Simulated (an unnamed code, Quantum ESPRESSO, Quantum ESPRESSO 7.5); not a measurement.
**Evanescent states of MgSe, rock salt type, lattice constant set to 5.345 Å**

Aim: how fast states decay in the gap of MgSe, rock salt type, lattice constant set to 5.345 Å.

Main program and level: Quantum ESPRESSO 7.5; plane-wave DFT, PBE, PseudoDojo norm-conserving pseudopotentials (cross-check by the unnamed code with PAW datasets).

Most raw output is cut from this account.

The structure was built from a prototype and need not be the compound's stable phase.

### 1. The starting structure

It takes space group Fm-3m (No. 225, cubic). The conventional cell has a = 5.345 Å, b = 5.345 Å, c = 5.345 Å, α = 90.00°, β = 90.00°, γ = 90.00°. Nearest to Mg lie 6 Se at 2.67 Å. Se has 6 Mg at 2.67 Å nearest. Farther neighbours and most contacts between anions are not listed.

As a file:

```cif
data_structure
_symmetry_space_group_name_H-M 'P 1'
_symmetry_Int_Tables_number 1
_cell_length_a 3.7795
_cell_length_b 3.7795
_cell_length_c 5.3450
_cell_angle_alpha 90.000
_cell_angle_beta 90.000
_cell_angle_gamma 90.000
_cell_volume 76.35
loop_
_atom_site_label
_atom_site_type_symbol
_atom_site_fract_x
_atom_site_fract_y
_atom_site_fract_z
_atom_site_occupancy
Mg1 Mg 0.00000 0.00000 0.00000 1
Se2 Se 0.50000 0.50000 0.00000 1
Mg3 Mg 0.50000 0.50000 0.50000 1
Se4 Se 0.00000 0.00000 0.50000 1
```

### 2. Self-consistent run

pwcond needs a cell whose third axis lies along the current and stands perpendicular to the other two.

Input file scf.in:

```
&control
  prefix = 'scf'
  outdir = './out'
  pseudo_dir = './pseudo'
  calculation = 'scf'
  tprnfor = .true.
/
&system
  ibrav = 0
  nat = 4
  ntyp = 2
  ecutwfc = 78
  ecutrho = 312
  occupations = 'fixed'
  nbnd = 30
/
&electrons
  conv_thr = 1e-09
  mixing_beta = 0.6
  electron_maxstep = 120
/
ATOMIC_SPECIES
  Mg  24.3050  Mg.dojo-sr-pbe-0.4.1-standard.upf
  Se  78.9710  Se.dojo-sr-pbe-0.4.1-standard.upf
CELL_PARAMETERS angstrom
  3.77948574544210 0.00000000000000 0.00000000000000
  0.00000000000000 3.77948574544210 0.00000000000000
  0.00000000000000 0.00000000000000 5.34500000000000
ATOMIC_POSITIONS crystal
  Mg  0.000000000000 0.000000000000 0.000000000000
  Se  0.500000000000 0.500000000000 0.000000000000
  Mg  0.500000000000 0.500000000000 0.500000000000
  Se  0.000000000000 0.000000000000 0.500000000000
K_POINTS automatic
  6 6 6 0 0 0
```

On the command line:

```console
$ OMP_NUM_THREADS=1 mpirun -n 2 pw.x -nk 2 -in scf.in > scf.out
```

Numbers from this step:

```
free energy                          : -9835.3055 eV
valence top, on the run's zero       : 8.881 eV
conduction bottom, on the run's zero : 10.79 eV
gap by band count                    : 1.912 eV
```

The run needed 10 iterations to bring the estimated error under 1e-09 Ry.

### 3. Complex band structure

ikind = 0 solves one period of the crystal for all kz, real and complex, at each energy and k across. ewind and epsproj trim the two-dimensional plane-wave basis; nz1 sets the subslabs.

Input file cbs.in:

```
&inputcond
  outdir = './out'
  prefixl = 'scf'
  band_file = 'cbs'
  ikind = 0
  ewind = 4.0
  epsproj = 1e-05
  nz1 = 7
  energy0 = 6.9
  denergy = -0.23
/
4
  0.00000000 0.00000000 1.00000000
  0.50000000 0.00000000 1.00000000
  0.50000000 0.50000000 1.00000000
  0.25000000 0.00000000 1.00000000
40
```

On the command line:

```console
$ OMP_NUM_THREADS=1 mpirun -n 2 pwcond.x -in cbs.in > cbs.out
```

Read from the output:

* peak of the smallest κ at the zone centre: 0.18 Å⁻¹
* energy of the peak at the zone centre: 1.38 eV
* peak of the smallest κ at (1/2, 0): 0.282 Å⁻¹
* peak of the smallest κ at (1/2, 1/2): 0.278 Å⁻¹
* peak of the smallest κ at (1/4, 0): 0.304 Å⁻¹

K across = (0, 0) in the cell's reciprocal vectors; values within 0.0025 1/Å of each other count once, columns are sorted by size at each energy, a dash where no further value was kept. Table of Im kz of the slowest decaying states by energy, zero at the highest filled level of the SCF mesh:

```tsv
energy (eV)	decay 1 (Å⁻¹)	decay 2 (Å⁻¹)	decay 3 (Å⁻¹)
-2.07	0.237	0.68	1.27
-1.61	0.642	1.22	1.82
-1.15	0.602	1.17	1.79
-0.69	0.558	1.11	1.75
-0.46	0.535	1.08	1.74
0.00	0.483	1.02	1.7
0.46	0.133	0.277	0.424
0.92	0.168	0.354	0.365
1.38	0.18	0.261	0.417
1.84	0.1	0.174	0.45
2.30	0.151	0.47	0.651
2.53	0.13	0.476	0.601
2.99	0.03	0.482	1.44
3.45	0.325	0.48	1.39
3.91	0.473	1.34	1.44
4.37	0.459	1.30	1.39
4.83	0.438	1.25	1.33
5.29	0.085	0.411	1.19
5.52	0.101	0.395	1.17
5.98	0.111	0.355	1.11
6.44	0.1	0.302	1.05
6.90	0.058	0.228	0.984
```

K across = (0, 0) in the cell's reciprocal vectors. Re kz of states that move upwards against energy, zero at the highest filled level of the SCF mesh:

```tsv
energy (eV)	channel 1 (Å⁻¹)	channel 2 (Å⁻¹)	channel 3 (Å⁻¹)
-2.07	-0.441	-	-
-1.84	-0.401	0.189	0.189
-1.61	-0.362	0.362	0.362
-1.38	-0.323	0.481	0.481
-1.15	-0.284	0.580	0.580
-0.92	-0.504	-0.504	-0.245
-0.69	-0.416	-0.416	-0.204
-0.46	-0.324	-0.324	-0.160
-0.23	-0.220	-0.220	-0.108
0.00	-0.0147	-0.0147	-0.00267
0.46	-	-	-
0.69	-	-	-
0.92	-	-	-
1.15	-	-	-
1.38	-	-	-
1.61	-	-	-
1.84	-	-	-
2.07	0.141	-	-
2.30	0.224	-	-
2.53	0.285	-	-
2.76	0.336	-	-
2.99	0.381	-	-
3.22	0.0956	0.422	-
3.45	0.144	0.461	-
3.68	0.184	0.497	-
3.91	0.154	0.220	0.533
4.14	0.255	0.298	0.568
4.37	-0.572	0.291	0.393
4.83	-0.487	0.376	0.536
5.06	-0.580	-	-
5.29	-0.525	-	-
5.52	-0.474	-	-
5.75	-0.426	-	-
5.98	-0.379	-	-
6.21	-0.333	-	-
6.44	-0.288	-	-
6.67	-0.243	-	-
6.90	-0.196	-	-
```

K across = (1/2, 0) in the cell's reciprocal vectors; values within 0.0025 1/Å of each other count once, columns are sorted by size at each energy, a dash where no further value was kept. The Im kz of the slowest decaying states by energy, zero at the highest filled level of the SCF mesh:

```tsv
energy (eV)	decay 1 (Å⁻¹)	decay 2 (Å⁻¹)	decay 3 (Å⁻¹)
-2.07	0.991	0.999	1.23
-1.61	0.877	0.886	1.18
-1.15	0.711	0.72	1.14
-0.69	1.09	2.05	-
-0.46	0.116	0.502	0.508
0.00	0.201	0.674	0.681
0.46	0.245	0.727	0.736
0.92	0.269	0.746	0.754
1.38	0.281	0.746	0.755
1.84	0.28	0.735	0.745
2.30	0.269	0.715	0.725
2.53	0.258	0.702	0.705
2.99	0.226	0.637	0.672
3.45	0.17	0.562	0.634
3.91	0.475	0.589	0.603
4.37	0.365	0.536	0.551
4.83	0.163	0.168	0.472
5.29	0.125	0.391	0.414
5.52	0.111	0.341	0.368
5.98	0.197	0.245	1.49
6.44	0.131	0.134	1.44
6.90	0.188	1.40	-
```

K across = (1/2, 1/2) in the cell's reciprocal vectors; values within 0.0025 1/Å of each other count once, columns are sorted by size at each energy, a dash where no further value was kept. The Im kz of the slowest decaying states by energy, zero at the highest filled level of the SCF mesh:

```tsv
energy (eV)	decay 1 (Å⁻¹)	decay 2 (Å⁻¹)	decay 3 (Å⁻¹)
-2.07	2.12	2.12	2.28
-1.84	0.098	0.105	2.11
-1.38	0.224	2.08	-
-1.15	0.249	0.26	2.06
-0.92	0.264	0.284	2.05
-0.46	0.278	0.317	2.02
-0.23	0.278	0.328	2.01
0.00	0.275	0.335	1.99
0.46	0.257	0.341	1.96
0.69	0.243	0.246	0.341
0.92	0.226	0.339	1.93
1.38	0.174	0.178	0.328
1.61	0.134	0.139	0.32
1.84	0.068	0.079	0.309
2.30	0.282	1.84	1.85
2.53	0.264	1.83	1.83
2.99	0.218	1.80	1.80
3.22	0.188	1.78	1.78
3.45	0.149	1.77	1.77
3.91	1.74	1.74	1.83
4.14	1.72	1.72	1.8
4.37	1.70	1.71	1.77
4.83	0.009	0.032	1.67
5.06	0.07	0.075	1.65
5.29	0.092	0.096	1.64
5.75	0.112	1.6	1.60
5.98	0.114	1.57	1.59
6.21	0.112	1.54	1.57
6.67	0.094	1.48	1.53
6.90	0.076	1.46	1.52
```

K across = (1/4, 0) in the cell's reciprocal vectors; values within 0.0025 1/Å of each other count once, columns are sorted by size at each energy, a dash where no further value was kept. Table of Im kz of the slowest decaying states by energy, zero at the highest filled level of the SCF mesh:

```tsv
energy (eV)	decay 1 (Å⁻¹)	decay 2 (Å⁻¹)	decay 3 (Å⁻¹)
-2.07	0.09	0.476	0.978
-1.84	0.123	0.357	0.952
-1.38	0.135	0.9	1.45
-1.15	0.118	0.874	1.43
-0.92	0.067	0.847	1.40
-0.46	0.792	1.35	1.41
-0.23	0.104	0.764	1.32
0.00	0.17	0.735	1.30
0.46	0.239	0.379	0.675
0.69	0.26	0.437	0.644
0.92	0.276	0.484	0.612
1.38	0.297	0.543	0.555
1.61	0.302	0.505	0.585
1.84	0.304	0.465	0.612
2.30	0.301	0.373	0.669
2.53	0.295	0.318	0.706
2.99	0.155	0.274	0.77
3.22	0.259	0.755	1.01
3.45	0.239	0.738	0.981
3.91	0.177	0.701	0.91
4.14	0.124	0.681	0.872
4.37	0.659	0.831	0.912
4.83	0.072	0.61	0.744
5.06	0.091	0.101	0.583
5.29	0.108	0.122	0.554
5.75	0.078	0.138	0.488
5.98	0.134	0.425	0.45
6.21	0.121	0.302	0.407
6.67	0.056	0.174	0.301
6.90	0.196	0.228	0.512
```

### 4. Complex band structure, with epsproj = 0.001

A sensitivity test on the input.

cbs.w.in, as its differences from the input of step 3:

```diff
@@ -3,6 +3,6 @@
   prefixl = 'scf'
-  band_file = 'cbs'
+  band_file = 'cbs.w'
   ikind = 0
   ewind = 4.0
-  epsproj = 1e-05
+  epsproj = 0.001
   nz1 = 7
```

On the command line:

```console
$ OMP_NUM_THREADS=1 mpirun -n 2 pwcond.x -in cbs.w.in > cbs.w.out
```

The changed values were drawn from a wide range, not chosen for quality; the comparison shows what they did here together.

Beside the run it was changed from:

```tsv
quantity	this run	unchanged run	difference
peak of the smallest κ at the zone centre (Å⁻¹)	0.18	0.18	0
peak of the smallest κ at (1/2, 0) (Å⁻¹)	0.285	0.282	0.0030
peak of the smallest κ at (1/2, 1/2) (Å⁻¹)	0.284	0.278	0.0060
```

The physical values in this table move by up to 2.2 %.

### 5. Cross-check with the unnamed code

A second code with its own PAW datasets, on the same atoms.

Level of this step: plane-wave DFT, PBE, unnamed-code PAW (unnamed code).

Input file input.yaml:

```yaml
crystal:
  lattice:
    - [3.7794857454, 0.0, 0.0]
    - [0.0, 3.7794857454, 0.0]
    - [0.0, 0.0, 5.345]
  atoms:
    - { symbol: Mg, position: [0.0, 0.0, 0.0] }
    - { symbol: Se, position: [0.5, 0.5, 0.0] }
    - { symbol: Mg, position: [0.5, 0.5, 0.5] }
    - { symbol: Se, position: [0.0, 0.0, 0.5] }
kpoints:
  mp_grid: { grid: [6, 6, 6] }
hamiltonian:
  xc: pbe
scf:
  occupations: { method: fixed }
  convergence: { dr2_threshold: 1.0e-09 }
output:
  transmission:
    leads: [[0, 0]]
    kpoints: [[0, 0], [0.5, 0], [0.5, 0.5], [0.25, 0]]
    e_range: [-2.07, 6.9]
    de: 0.23
```

On the command line:

```console
$ dft run input.yaml --threads 2 --pin off --max-ram 4096MiB --backend cpu --events-out ev --progress --plain --runs-dir out
```

Elapsed: 40 s, on 2 threads; peak memory 0.4 GiB; 53 s of CPU time.

This step gave:

- free energy: -14790.5863 eV
- gap by band count: 1.921 eV
- symmetry operations: 32
- slowest decay at the grid energy nearest mid-gap: 0.1683 Å⁻¹
- peak of the smallest κ at the zone centre: 0.1802 Å⁻¹
- peak of the smallest κ at (1/2, 0): 0.2827 Å⁻¹
- peak of the smallest κ at (1/2, 1/2): 0.2789 Å⁻¹
- peak of the smallest κ at (1/4, 0): 0.3045 Å⁻¹
- valence top, on the run's zero: 8.555 eV

K across = (0, 0) in the cell's reciprocal vectors; values within 0.0025 1/Å of each other count once, columns are sorted by size at each energy, a dash where no further value was kept. The Im kz of the slowest decaying states by energy, zero at the highest filled level of the SCF mesh:

```tsv
energy (eV)	decay 1 (Å⁻¹)	decay 2 (Å⁻¹)	decay 3 (Å⁻¹)
-2.07	0.235	0.680	1.27
-1.84	0.661	1.24	-
-1.38	0.623	1.19	-
-1.15	0.603	1.16	-
-0.92	0.581	1.14	-
-0.46	0.535	1.08	-
-0.23	0.511	1.05	-
0.00	0.00139	0.00476	0.484
0.46	0.133	0.277	0.425
0.69	0.154	0.327	0.392
0.92	0.168	0.354	0.364
1.38	0.180	0.263	0.416
1.61	0.180	0.200	0.434
1.84	0.102	0.175	0.449
2.30	0.152	0.468	0.644
2.53	0.131	0.474	0.593
2.99	0.0350	0.473	0.480
3.22	0.399	0.480	1.41
3.45	0.308	0.479	1.39
3.91	0.471	1.34	1.45
4.14	0.464	1.31	1.42
4.37	0.456	1.29	1.39
4.83	0.435	1.24	1.34
5.06	0.0529	0.423	1.21
5.29	0.0848	0.408	1.19
5.75	0.109	0.372	1.13
5.98	0.111	0.350	1.10
6.21	0.108	0.325	1.07
6.67	0.0844	0.262	1.01
6.90	0.0568	0.220	0.974
```

K across = (0, 0) in the cell's reciprocal vectors. Re kz of states that move upwards against energy, zero at the highest filled level of the SCF mesh:

```tsv
energy (eV)	channel 1 (Å⁻¹)	channel 2 (Å⁻¹)	channel 3 (Å⁻¹)
-2.07	-0.440	-	-
-1.84	-0.401	0.191	0.191
-1.38	-0.323	0.482	0.482
-1.15	-0.284	0.581	0.581
-0.92	-0.503	-0.503	-0.245
-0.46	-0.324	-0.324	-0.160
-0.23	-0.219	-0.219	-0.108
0.00	-	-	-
0.46	-	-	-
0.69	-	-	-
0.92	-	-	-
1.38	-	-	-
1.61	-	-	-
1.84	-	-	-
2.30	0.224	-	-
2.53	0.285	-	-
2.99	0.381	-	-
3.22	0.0938	0.422	-
3.45	0.142	0.461	-
3.91	0.186	0.219	0.533
4.14	0.254	0.316	0.568
4.37	-0.572	0.290	0.407
4.83	-0.486	0.375	0.547
5.06	-0.570	-	-
5.29	-0.516	-	-
5.75	-0.416	-	-
5.98	-0.369	-	-
6.21	-0.324	-	-
6.67	-0.232	-	-
6.90	-0.184	-	-
```

K across = (1/2, 0) in the cell's reciprocal vectors; values within 0.0025 1/Å of each other count once, columns are sorted by size at each energy, a dash where no further value was kept. Im kz of the slowest decaying states against energy, zero at the highest filled level of the SCF mesh:

```tsv
energy (eV)	decay 1 (Å⁻¹)	decay 2 (Å⁻¹)	decay 3 (Å⁻¹)
-2.07	0.993	1.23	-
-1.84	0.940	1.20	-
-1.38	0.806	1.16	-
-1.15	0.711	1.14	-
-0.92	0.564	1.11	-
-0.46	0.118	0.510	1.06
-0.23	0.168	0.622	1.04
0.00	0.202	0.678	1.01
0.46	0.246	0.731	0.963
0.69	0.260	0.742	0.936
0.92	0.270	0.749	0.909
1.38	0.281	0.749	0.854
1.61	0.283	0.744	0.825
1.84	0.281	0.737	0.796
2.30	0.269	0.717	0.735
2.53	0.259	0.703	-
2.99	0.226	0.635	0.673
3.22	0.202	0.598	0.655
3.45	0.170	0.559	0.635
3.91	0.472	0.590	-
4.14	0.421	0.565	-
4.37	0.361	0.537	-
4.83	0.154	0.472	-
5.06	0.105	0.434	-
5.29	0.124	0.391	-
5.75	0.0567	0.279	-
5.98	0.195	1.49	-
6.21	0.0434	1.47	-
6.67	0.170	1.42	-
6.90	0.189	1.40	-
```

K across = (1/2, 1/2) in the cell's reciprocal vectors; values within 0.0025 1/Å of each other count once, columns are sorted by size at each energy, a dash where no further value was kept. Im kz of the slowest decaying states against energy, zero at the highest filled level of the SCF mesh:

```tsv
energy (eV)	decay 1 (Å⁻¹)	decay 2 (Å⁻¹)
-2.07	-	-
-1.61	0.180	0.184
-1.15	0.249	0.260
-0.69	0.274	0.303
-0.46	0.279	0.317
0.00	0.275	0.334
0.46	0.258	0.341
0.92	0.226	0.338
1.38	0.175	0.327
1.84	0.0705	0.308
2.30	0.280	-
2.53	0.262	-
2.99	0.216	-
3.45	0.144	-
3.91	-	-
4.37	-	-
4.83	0.0325	-
5.29	0.0963	-
5.52	0.108	-
5.98	0.116	-
6.44	0.107	-
6.90	0.0761	1.47
```

K across = (1/4, 0) in the cell's reciprocal vectors; values within 0.0025 1/Å of each other count once, columns are sorted by size at each energy, a dash where no further value was kept. The Im kz of the slowest decaying states by energy, zero at the highest filled level of the SCF mesh:

```tsv
energy (eV)	decay 1 (Å⁻¹)	decay 2 (Å⁻¹)	decay 3 (Å⁻¹)
-2.07	0.0899	0.475	0.977
-1.84	0.123	0.356	0.951
-1.61	0.137	0.148	0.926
-1.38	0.135	0.899	1.46
-1.15	0.118	0.873	1.43
-0.92	0.0667	0.846	1.40
-0.69	0.819	1.38	1.43
-0.46	0.791	1.35	1.41
-0.23	0.106	0.763	1.33
0.00	0.171	0.734	1.30
0.46	0.240	0.380	0.674
0.69	0.261	0.438	0.643
0.92	0.277	0.484	0.611
1.15	0.289	0.522	0.577
1.38	0.297	0.542	0.555
1.61	0.302	0.504	0.585
1.84	0.304	0.464	0.612
2.07	0.304	0.421	0.639
2.30	0.301	0.372	0.668
2.53	0.295	0.317	0.705
2.76	0.248	0.286	0.783
2.99	0.152	0.274	0.769
3.22	0.258	0.753	1.01
3.45	0.238	0.737	0.977
3.68	0.212	0.719	0.942
3.91	0.177	0.699	0.905
4.14	0.123	0.679	0.867
4.37	0.656	0.826	0.911
4.83	0.0746	0.607	0.737
5.06	0.0901	0.102	0.580
5.29	0.109	0.121	0.550
5.52	0.102	0.134	0.518
5.75	0.0774	0.137	0.483
5.98	0.132	0.411	0.444
6.21	0.119	0.278	0.400
6.44	0.0782	0.0956	0.350
6.67	0.0491	0.177	0.291
6.90	0.196	0.213	0.508
```

### 6. The arithmetic

T falls as exp(−2κd). With κ = 0.169 1/Å, 10 Å of barrier pass exp(−2 × 0.169 × 10) = 0.034 of that channel, interfaces aside.

### 7. Outcome

```yaml
gap_on_the_scf_mesh: 1.91 eV
smallest_kappa_at_mid_gap_among_the_four_k_points_at_the_zone_centre: 0.169 Å⁻¹
peak_of_the_smallest_kappa_in_the_stop_band_at_the_zone_centre: 0.180 Å⁻¹
peak_of_the_smallest_kappa_in_the_stop_band_at_1_over_2_0: 0.282 Å⁻¹
peak_of_the_smallest_kappa_in_the_stop_band_at_1_over_2_1_over_2: 0.278 Å⁻¹
peak_of_the_smallest_kappa_in_the_stop_band_at_1_over_4_0: 0.304 Å⁻¹
energy_of_the_peak_at_the_zone_centre_over_the_highest_filled_level: 1.38 eV
peak_at_the_zone_centre_by_dft: 0.180 Å⁻¹
```

What this shows: With a gap of 1.91 eV on the mesh, the smallest κ at mid-gap among the four k points, at the zone centre is 0.169 Å⁻¹ (PBE, PseudoDojo norm-conserving). For a barrier with the Fermi level at mid-gap the slowest state found, at the zone centre, loses a factor of ten in probability every 6.8 Å or so. Stop bands away from the zone centre are mostly wider than the gap, so their peaks can lie above the conduction bottom. At the zone centre pwcond's peak is 0.180 and the unnamed code's 0.180 1/Å, 0 % apart. The cell is the a/√2 one, turned by 45°, with two primitive cells, so X along [001] folds onto kz = 0. A semilocal gap is too small, often by a third to a half and by more in narrow-gap crystals, so real barriers decay faster. Spin-orbit coupling is left out; depending on the atoms that carry the levels of interest, it can split and shift them by tens to hundreds of meV.

[Logs are printed without paths, hosts, clocks, repeated set-up lines and the standing remarks that a program may print on its own settings, such as how far it seeks lower states.]

[Hosts, paths, dates, database ids (printed as entryN), source tags and the programs' standing remarks are cut or masked in the printed files.]

[Maps of the electrostatic potential energy from the unnamed code leave out the sawtooth potential of an applied field or a dipole correction, so their vacuum need not be flat; planar profiles and work functions include it.]
